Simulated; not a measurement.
# H-SiSi-F chair monolayer in a perpendicular field

Aim: how the H-SiSi-F chair monolayer screens a field along its normal, and what the field does to its bands. A positive field points along +c.

Main program and level: unnamed code; plane-wave DFT, PBE-D3(BJ), built-in PAW, in the first sound run; inputs show where later runs differ.

**1. Set-up**

The cell holds 4 atoms: 1 F, 2 Si and 1 H. Its edges and angles: a = 3.663 Å, b = 3.663 Å, c = 38.640 Å, α = 90.0°, β = 90.0°, γ = 120.0°. Vacuum lies along c.

**2. Relaxation**

The starting cell is a guess, so the in-plane lattice and the atoms are relaxed first, with the slab cut off from its images along the normal.

The input, input.yaml:

```yaml
crystal:
  lattice:
    - [3.663, 0.0, 0.0]
    - [-1.8315, 3.1722510541, 0.0]
    - [0.0, 0.0, 38.6399999995]
  atoms:
    - { symbol: F, position: [0.6666666667, 0.3333333333, 0.450310559] }
    - { symbol: Si, position: [0.6666666667, 0.3333333333, 0.4937888199] }
    - { symbol: Si, position: [0.3333333333, 0.6666666667, 0.5129399586] }
    - { symbol: H, position: [0.3333333333, 0.6666666667, 0.549689441] }
  periodic: [true, true, false]
kpoints:
  mp_grid: { grid: [12, 12, 1] }
hamiltonian:
  xc: pbe
  dispersion: d3bj
scf:
  occupations: { method: fermi_dirac, width: 0.05 }
  convergence: { dr2_threshold: 1.0e-09 }
relax:
  f_tol: 0.004
  max_steps: 90
  cell: {}
output:
  write_potential: true
  write_density: true
  volumetric_format: npy
```

Started as:

```
> dft run input.yaml --threads 2 --pin off --max-ram 3072MiB --backend cpu --events-out ev --progress --plain --runs-dir out
```

Numbers of over 12 decimals in the logs are rounded to 6 here.

The program printed:

```text
Warning: relax.cell: scf.convergence.dr2_threshold = 1e-9 eV is looser than the 2.08827558543e-10 eV advised for a relaxation that steers and ends on the stress (1e-10 eV for each atom of the cell: 4, times the square of relax.cell.stress_2d_tol = 0.05 N/m over 13.8 Å (the atoms' height at the walk's start and 5 Å past either face), 3.613e-2 GPa, over a crystal's default 0.05). What an SCF threshold leaves in a stress goes as its square root, and in the free energy as the threshold itself, and one threshold admits the most on a small cell: [figures from the program's tests cut] Set scf.convergence.dr2_threshold to 2.08827558543e-10 eV or tighter. [rest of the remark cut]
Engine: dft, x86_64-unknown-linux-gnu
Pseudopotentials: kind: paw
Pseudopotential: F, paw, valence charge 7, recommended cutoff 420 eV (normal), F.paw
Pseudopotential: Si, paw, valence charge 4, recommended cutoff 420 eV (normal), Si.paw
Pseudopotential: H, paw, valence charge 1, recommended cutoff 420 eV (normal), H.paw
Functional definition: PBE
  parameter kappa = 0.804
  parameter beta = 0.066725
  exchange = pbe_x(kappa = kappa, mu = beta*pi^2/3)
  correlation = pbe_c(beta = beta)
Crystal: 4 atoms, lattice volume = 448.995 Å³
Basis set: ecut = 420 eV, 8697 PW (Γ), exchange–correlation on 50×50×540 points (8 copies of the dense FFT grid, shifted against one another)
Bands: 12, of which v1, the nominal top of the filled ones, is band 8 counted from 1 (7 counted from 0)
Symmetry: 6 space group operations
Space group: P3m1 (ITA 156), of the structure as read, at distance tolerance 7.7e-5 Å
k-points: 19 of 144 (time reversal used)
Non-local potential: F, projectors of the file, l = 0: 2, l = 1: 2, l = 2: 1
Non-local potential: Si, projectors of the file, l = 0: 2, l = 1: 2, l = 2: 2
Non-local potential: H, projectors of the file, l = 0: 2, l = 1: 1
PAW form: soft (Blöchl's): semilocal exchange-correlation on the pseudo side does not see the compensation charge
PAW one-centre angular grid: F, 110 points (default); XC on 64 Gauss nodes
PAW one-centre angular grid: Si, 110 points (default); XC on 64 Gauss nodes
PAW one-centre angular grid: H, 110 points (default); XC on 64 Gauss nodes
Initial density: superposition of atomic densities (neutral atoms: chi_scale 0, normalization atom), corrected by the library's trained network
Initial wavefunctions: pseudopotential atomic-orbital guess
Functional: x = pbe(κ = 0.804, μ = 0.219515), c = pbe(β = 0.066725)
SCF iter   1: F=—  HF=-2096.458920 eV  |F-HF|=—  |Δ(HF+E_count)|=         —  Δρ=1.43e-3  dr2=3.06e-2  ethr=1.77e-3  ⟨swp⟩=12.6  Hψ=2567  notcnv=0
preconditioner: auto → Resta (q_TF=auto, 1.565 Å⁻¹)  ε∞=1.5  [insulator: Δε(μ)=1.538 eV  Ē_g=9.247 eV  σ=0.050 eV  W_gap=1.00  n_scr=18 (ndim 8)  ℏωp=6.6 eV  f_vac=0.829  D(μ)=0.00/eV (n_scr^D=0)  ε∞_Penn≈1.5  vacuum switching on, ρ_ref=6.2e-3 e/Å³]
SCF iter   2: F=—  HF=-2096.456751 eV  |F-HF|=—  |Δ(HF+E_count)|=   2.17e-3  Δρ=9.84e-4  dr2=1.37e-2  ethr=1.92e-4  ⟨swp⟩=4.6  Hψ=679  notcnv=0
SCF iter   3: F=—  HF=-2096.454618 eV  |F-HF|=—  |Δ(HF+E_count)|=   2.13e-3  Δρ=4.37e-4  dr2=1.03e-3  ethr=8.56e-5  ⟨swp⟩=3.5  Hψ=425  notcnv=0
SCF iter   4: F=—  HF=-2096.455185 eV  |F-HF|=—  |Δ(HF+E_count)|=   5.67e-4  Δρ=1.41e-4  dr2=1.08e-4  ethr=6.45e-6  ⟨swp⟩=2.9  Hψ=485  notcnv=0
SCF iter   5: F=—  HF=-2096.455343 eV  |F-HF|=—  |Δ(HF+E_count)|=   1.58e-4  Δρ=4.68e-5  dr2=9.11e-6  ethr=6.73e-7  ⟨swp⟩=2.6  Hψ=457  notcnv=0
SCF iter   6: F=—  HF=-2096.455343 eV  |F-HF|=—  |Δ(HF+E_count)|=   3.62e-7  Δρ=1.89e-5  dr2=1.21e-6  ethr=5.70e-8  ⟨swp⟩=3.1  Hψ=515  notcnv=0
SCF iter   7: F=—  HF=-2096.455350 eV  |F-HF|=—  |Δ(HF+E_count)|=   7.07e-6  Δρ=2.70e-6  dr2=2.53e-8  ethr=7.54e-9  ⟨swp⟩=2.8  Hψ=451  notcnv=0
SCF iter   8: F=—  HF=-2096.455350 eV  |F-HF|=—  |Δ(HF+E_count)|=   1.24e-7  Δρ=6.68e-7  dr2=1.10e-9  ethr=1.58e-10  ⟨swp⟩=2.7  Hψ=424  notcnv=0
SCF iter   9: F=-2096.455350 eV  HF=-2096.455350 eV  |F-HF|=5.73e-11  |Δ(HF+E_count)|=   4.86e-9  Δρ=9.48e-8  dr2=2.61e-11  ethr=6.25e-12  ⟨swp⟩=11.5  Hψ=1791  notcnv=0
SCF 1 converged in 9 iterations: F = -2096.455350 eV  dr2 = 2.61e-11
  greatest PAW one-centre occupation: 0.932 electrons in one spin orbital (limit 2), on the F atom at site 0 (counted from 0), in its partial waves of l = 0
relax step   1: F+E_penalty+E_count = -2096.45535000 eV  Δ(F+E_penalty+E_count) = +0.000e0 eV  max|allowed force component| = 2.359e0 eV/Å  Δτ_max = 0.0000 Å  P = +6.269 N/m  Ω = 448.995 Å³  fix = [c, alpha, beta]  reactions: c +0.000 N/m  (9 SCF iters, accepted)
Crystal: 4 atoms, lattice volume = 476.290 Å³
Basis set: ecut = 420 eV, 9321 PW (Γ), exchange–correlation on 50×50×540 points (8 copies of the dense FFT grid, shifted against one another)
Initial density: handed on by an earlier stage of this run
Initial wavefunctions: those handed on with the density
iter 1 solved again at ethr=1.77e-4 eV; its pass at ethr=3.10e-3 eV (dr2=2.83e-2 eV) is discarded
SCF iter   1: F=—  HF=-2096.731867 eV  |F-HF|=—  |Δ(HF+E_count)|=         —  Δρ=2.33e-3  dr2=2.90e-2  ethr=1.77e-4  ⟨swp⟩=2.2  Hψ=2315  notcnv=0
preconditioner: auto → Resta (q_TF=auto, 1.550 Å⁻¹)  ε∞=1.5  [insulator: Δε(μ)=1.593 eV  Ē_g=9.202 eV  σ=0.050 eV  W_gap=1.00  n_scr=18 (ndim 8)  ℏωp=6.4 eV  f_vac=0.833  D(μ)=0.00/eV (n_scr^D=0)  ε∞_Penn≈1.5  vacuum switching on, ρ_ref=6.1e-3 e/Å³]
SCF iter   2: F=—  HF=-2096.723888 eV  |F-HF|=—  |Δ(HF+E_count)|=   7.98e-3  Δρ=1.02e-3  dr2=4.61e-3  ethr=1.77e-4  ⟨swp⟩=3.3  Hψ=481  notcnv=0
SCF iter   3: F=—  HF=-2096.723139 eV  |F-HF|=—  |Δ(HF+E_count)|=   7.49e-4  Δρ=1.62e-4  dr2=2.23e-4  ethr=2.88e-5  ⟨swp⟩=2.8  Hψ=471  notcnv=0
SCF iter   4: F=—  HF=-2096.723153 eV  |F-HF|=—  |Δ(HF+E_count)|=   1.41e-5  Δρ=7.87e-5  dr2=1.10e-4  ethr=1.39e-6  ⟨swp⟩=2.8  Hψ=426  notcnv=0
SCF iter   5: F=—  HF=-2096.723144 eV  |F-HF|=—  |Δ(HF+E_count)|=   9.68e-6  Δρ=4.23e-5  dr2=6.49e-6  ethr=6.86e-7  ⟨swp⟩=1.8  Hψ=272  notcnv=0
SCF iter   6: F=—  HF=-2096.723209 eV  |F-HF|=—  |Δ(HF+E_count)|=   6.51e-5  Δρ=2.32e-5  dr2=2.31e-6  ethr=4.06e-8  ⟨swp⟩=2.7  Hψ=447  notcnv=0
SCF iter   7: F=—  HF=-2096.723211 eV  |F-HF|=—  |Δ(HF+E_count)|=   2.72e-6  Δρ=4.63e-6  dr2=8.34e-8  ethr=1.44e-8  ⟨swp⟩=2.7  Hψ=428  notcnv=0
SCF iter   8: F=—  HF=-2096.723215 eV  |F-HF|=—  |Δ(HF+E_count)|=   3.89e-6  Δρ=1.16e-6  dr2=4.03e-9  ethr=5.21e-10  ⟨swp⟩=2.6  Hψ=430  notcnv=0
SCF iter   9: F=-2096.723215 eV  HF=-2096.723215 eV  |F-HF|=1.08e-10  |Δ(HF+E_count)|=   1.14e-9  Δρ=2.56e-7  dr2=1.37e-10  ethr=6.25e-12  ⟨swp⟩=11.4  Hψ=1758  notcnv=0
[...]
relax step   6: F+E_penalty+E_count = -2096.79737953 eV  Δ(F+E_penalty+E_count) = -2.848e-4 eV  max|allowed force component| = 5.730e-3 eV/Å  Δτ_max = 0.0017 Å  P = -0.010 N/m  Ω = 502.689 Å³  energy of the carried Pulay correction = -1.159e-2 eV  fix = [c, alpha, beta]  reactions: c -0.000 N/m  (6 SCF iters, accepted)
relax step   7: F+E_penalty+E_count = -2096.79740671 eV  Δ(F+E_penalty+E_count) = -2.718e-5 eV  max|allowed force component| = 2.512e-4 eV/Å  Δτ_max = 0.0002 Å  P = -0.001 N/m  Ω = 502.566 Å³  energy of the carried Pulay correction = -1.157e-2 eV  fix = [c, alpha, beta]  reactions: c -0.000 N/m  (5 SCF iters, accepted)
relax step   8: F+E_penalty+E_count = -2096.82365177 eV  Δ(F+E_penalty+E_count) = -2.625e-2 eV  max|allowed force component| = 6.743e-3 eV/Å  Δτ_max = 0.0000 Å  P = +0.398 N/m  Ω = 502.566 Å³  fix = [c, alpha, beta]  reactions: c +0.000 N/m  stress off target by 3.98e-1 N/m on what of the cell is left free  SCF on the basis re-selected at this cell (its energy is not comparable with the rows above)  (8 SCF iters)
relax step   9: F+E_penalty+E_count = -2096.82449117 eV  Δ(F+E_penalty+E_count) = -8.394e-4 eV  max|allowed force component| = 2.298e-3 eV/Å  Δτ_max = 0.0034 Å  P = +0.096 N/m  Ω = 506.857 Å³  energy of the carried Pulay correction = -8.712e-4 eV  fix = [c, alpha, beta]  reactions: c +0.000 N/m  (7 SCF iters, accepted)
relax step  10: F+E_penalty+E_count = -2096.82430580 eV  Δ(F+E_penalty+E_count) = +1.854e-4 eV  max|allowed force component| = 5.555e-4 eV/Å  Δτ_max = 0.0011 Å  P = +0.002 N/m  Ω = 508.240 Å³  energy of the carried Pulay correction = -1.166e-3 eV  fix = [c, alpha, beta]  reactions: c +0.000 N/m  (7 SCF iters, accepted)
iter 1 solved again at ethr=1.19e-6 eV; its pass at ethr=3.10e-3 eV (dr2=1.90e-4 eV) is discarded
SCF iter   1: F=—  HF=-2096.824864 eV  |F-HF|=—  |Δ(HF+E_count)|=         —  Δρ=3.27e-5  dr2=5.55e-7  ethr=1.19e-6  ⟨swp⟩=4.6  Hψ=3351  notcnv=0
eigensolver tolerance schedule: the retry pair's looser diagonalisation over-reported the residual by 340.75 of it (diagonalisation noise at 0.15 of the residual, at the tolerance the schedule requests for it); recorded, not acted on — ethr = c·dr2/N_el stays at c = 1.0e-1
preconditioner: auto → Resta (q_TF=auto, 1.533 Å⁻¹)  ε∞=1.4  [insulator: Δε(μ)=1.653 eV  Ē_g=9.286 eV  σ=0.050 eV  W_gap=1.00  n_scr=18 (ndim 8)  ℏωp=6.2 eV  f_vac=0.832  D(μ)=0.00/eV (n_scr^D=0)  ε∞_Penn≈1.4  vacuum switching on, ρ_ref=6.3e-3 e/Å³]
SCF iter   2: F=—  HF=-2096.825310 eV  |F-HF|=—  |Δ(HF+E_count)|=   4.46e-4  Δρ=1.50e-5  dr2=1.39e-7  ethr=3.47e-9  ⟨swp⟩=3.4  Hψ=544  notcnv=0
SCF iter   3: F=—  HF=-2096.825454 eV  |F-HF|=—  |Δ(HF+E_count)|=   1.43e-4  Δρ=5.83e-6  dr2=4.70e-8  ethr=8.71e-10  ⟨swp⟩=2.4  Hψ=389  notcnv=0
SCF iter   4: F=—  HF=-2096.825487 eV  |F-HF|=—  |Δ(HF+E_count)|=   3.38e-5  Δρ=1.55e-6  dr2=1.64e-8  ethr=2.94e-10  ⟨swp⟩=2.3  Hψ=396  notcnv=0
iter 5 met the thresholds in force, and the SCF goes on: an eigenvalue changes by 12.59 meV, over its tolerance of 1.10 meV (output.eigenvalues, Limitations)
SCF iter   5: F=-2096.825490 eV  HF=-2096.825489 eV  |F-HF|=5.48e-7  |Δ(HF+E_count)|=   1.75e-6  Δρ=4.49e-7  dr2=4.27e-10  ethr=6.25e-12  ⟨swp⟩=13.6  Hψ=2153  notcnv=0
iter 6 met the thresholds in force, and the SCF goes on: an eigenvalue changes by 1.023 meV, over its tolerance of 1.020 meV (output.eigenvalues, Limitations)
SCF iter   6: F=-2096.825490 eV  HF=-2096.825490 eV  |F-HF|=1.32e-7  |Δ(HF+E_count)|=   4.17e-7  Δρ=1.20e-7  dr2=3.56e-11  ethr=2.67e-12  ⟨swp⟩=8.2  Hψ=1550  notcnv=0
Mixer restart at iter 6: flushing history
SCF iter   7: F=-2096.825490 eV  HF=-2096.825490 eV  |F-HF|=1.42e-10  |Δ(HF+E_count)|=   1.32e-7  Δρ=6.35e-8  dr2=1.44e-10  ethr=1.00e-12  ⟨swp⟩=7.8  Hψ=1500  notcnv=0
SCF 11 converged in 7 iterations: F = -2096.825490 eV  dr2 = 1.44e-10
relax step  11: F+E_penalty+E_count = -2096.82548967 eV  Δ(F+E_penalty+E_count) = -1.184e-3 eV  max|allowed force component| = 7.213e-4 eV/Å  Δτ_max = 0.0000 Å  P = +0.009 N/m  Ω = 508.240 Å³  fix = [c, alpha, beta]  reactions: c +0.000 N/m  stress off target by 9.14e-3 N/m on what of the cell is left free  SCF on the basis re-selected at this cell (its energy is not comparable with the rows above)  (7 SCF iters)
basis re-selected at this cell: Δ(F+E_penalty+E_count) = -1.184e-3 eV, ΔP = +0.007 N/m vs the last step (what re-selecting the basis moved, of the pressure what is left beyond the Pulay correction that the steps carried, after the strain that the cell walked since its last selection, with what the two solves' SCF thresholds leave and, on support functions, any second-order correction that the steps lacked; it is no m [...]
WARN: The output density's exchange-correlation potential varies sharply where the density is thin. Do not read a vacuum level from v_tot or v_xc, or from such a field of the output density. On a cell that repeats whose density bears no net charge and no dipole along the vacuum's axis use v_es (v_loc + v_h of the components); under efield.dipole_correction with no amplitude use v_es + v_field, which holds any externa [...]
SCF converged after 7 iterations
an eigenvalue changed by more than its tolerance at an iteration that met the thresholds in force, so the SCF went on 2 times, its first undamped step at iteration 6: the last check found none over its tolerance
Free energy (F): -2096.825490 eV
Harris-Foulkes:  -2096.825490 eV  (|F-HF|=1.42e-10)
Internal energy: -2096.825490 eV  (E = F + TS)
E sigma→0 (E₀):  -2096.825490 eV
Fermi energy:    -4.969838 eV
--- Per-component energies (eV) ---
  E_band       = -211.015440
  E_kinetic    = 301.080943
  E_local      = -15316.812944  (includes V_loc(G=0)·N_el)
  E_nonlocal   = 126.229354
  E_hartree    = 7478.220562
  E_xc         = -198.395060
  E_vxc        = -206.245280  (∫ρ·V_xc dr)
  E_paw        = -1226.649232  (= ΣΔE_a)
  E_vpaw       = -71.709064  (= ΣTr[D̂ρ^β])
  E_aug_tail   = 0.000850  (compensation charges beyond the density's cutoff)
  E_ewald      = 6739.868447
  E_disp       = -0.368410  (pairwise vdW)
  E_smearing   = -0.000000  (= −TS)
  E_closure    = 0.000000  (closes the sum)
  Σ components = -2096.825490   (vs F -2096.825490, Δ=0.00e0)
--- Forces (eV/Å), atoms counted from 1 ---
  atom   1  F     -0.00000000     0.00000000    -0.00073506
  atom   2  Si    -0.00000000    -0.00000000     0.00043455
  atom   3  Si     0.00000000     0.00000000    -0.00019004
  atom   4  H     -0.00000000     0.00000000     0.00043544
  max |Σ_I F_I| component: 5.51e-5 eV/Å
--- 2D stress c σ (N/m, compression-positive) ---
        0.009137       0.000000       0.000000
        0.000000       0.009137      -0.000000
        0.000000      -0.000000       0.000000
  P = ½ c Tr σ = 0.0091 N/m
--- Band table (eV; the first three rows and the last of 19) ---
  k-point 0: bands = [... 4 lower, -10.6307, -9.8505, -5.8177, -5.8177, -4.1644, -2.0340, -1.9581, -1.9581]
  k-point 1: bands = [... 4 lower, -10.6402, -9.8238, -6.4167, -5.9560, -3.8094, -2.1098, -1.7343, -1.6687]
  k-point 2: bands = [... 4 lower, -10.6664, -9.7866, -7.4182, -6.2684, -3.4965, -2.2799, -1.1910, -0.9156]
  k-point 18: bands = [... 4 lower, -10.8673, -10.8039, -8.7023, -8.5232, -2.1234, -1.0082, -0.3854, 0.7703]
  the weakly bound empty levels are not read free of the cell's end (no_gap_told)
--- Relaxed structure (9 steps of the walk, 8 accepted, 2 SCFs on fresh bases) ---
  F+E_penalty+E_count = -2096.82548967 eV   max|allowed force component| = 7.213e-4 eV/Å   (the final SCF, on the basis selected at the relaxed cell)
  cell:  # Å, volume = 508.2404 Å³
    - [3.897182, 0.0, 0]
    - [-1.948591, 3.375059, 0]
    - [0, 0, 38.6399999995]
  atoms:
    - { symbol: F, position: [0.666667, 0.333333, 0.451269] }
    - { symbol: Si, position: [0.666667, 0.333333, 0.493225] }
    - { symbol: Si, position: [0.333333, 0.666667, 0.511666] }
    - { symbol: H, position: [0.333333, 0.666667, 0.550569] }
```

The job ended after 50 s (2 threads of Intel Xeon Platinum 8488C (Sapphire Rapids), shared host; peak memory 0.7 GiB).

The steps of the relaxation:

```tsv
step	energy less that of the first step (eV)	largest force component (eV/Å)	volume (Å³)
1	0.0000	2.3587	449.00
2	-0.2679	1.2599	476.29
3	-0.3385	0.1680	501.51
4	-0.3381	0.2620	501.90
5	-0.3417	0.0104	503.65
6	-0.3420	0.0057	502.69
7	-0.3421	0.0003	502.57
8*	-0.3683	0.0067	502.57
9	-0.3691	0.0023	506.86
10	-0.3690	0.0006	508.24
11*	-0.3701	0.0007	508.24
```

Relaxation steps marked * repeat the geometry before them on a plane-wave basis chosen anew for their cell, so energy and pressure can jump there. Relaxation step 4 was tried and not accepted.

The run keeps the 6 symmetry operations that it works with, so distortions that break them were not tested.

```tsv
cell as run	before	after	change
a (Å)	3.663	3.897	+6.4 %
b (Å)	3.663	3.897	+6.4 %
```

The atoms that moved most (Å, along periodic axes as changes of fractional coordinates times the final cell, across vacuum about the mean position):

```tsv
atom	dx	dy	dz	length
Si3	0.000	0.000	-0.049	0.049
F1	0.000	0.000	0.037	0.037
H4	0.000	0.000	0.034	0.034
Si2	0.000	0.000	-0.022	0.022
```

The lattice constant a goes from 3.663 to 3.897 Å.

(Part 1 of 4 ends here.)

[Logs are printed without paths, hosts, clocks, repeated set-up lines and the standing remarks that a program may print on its own settings, such as how far it seeks lower states.]

[Hosts, paths, dates, database ids (printed as entryN), source tags and the programs' standing remarks are cut or masked in the printed files.]

[Maps of the electrostatic potential energy from the program leave out the sawtooth potential of an applied field or a dipole correction, so their vacuum need not be flat; planar profiles and work functions include it.]
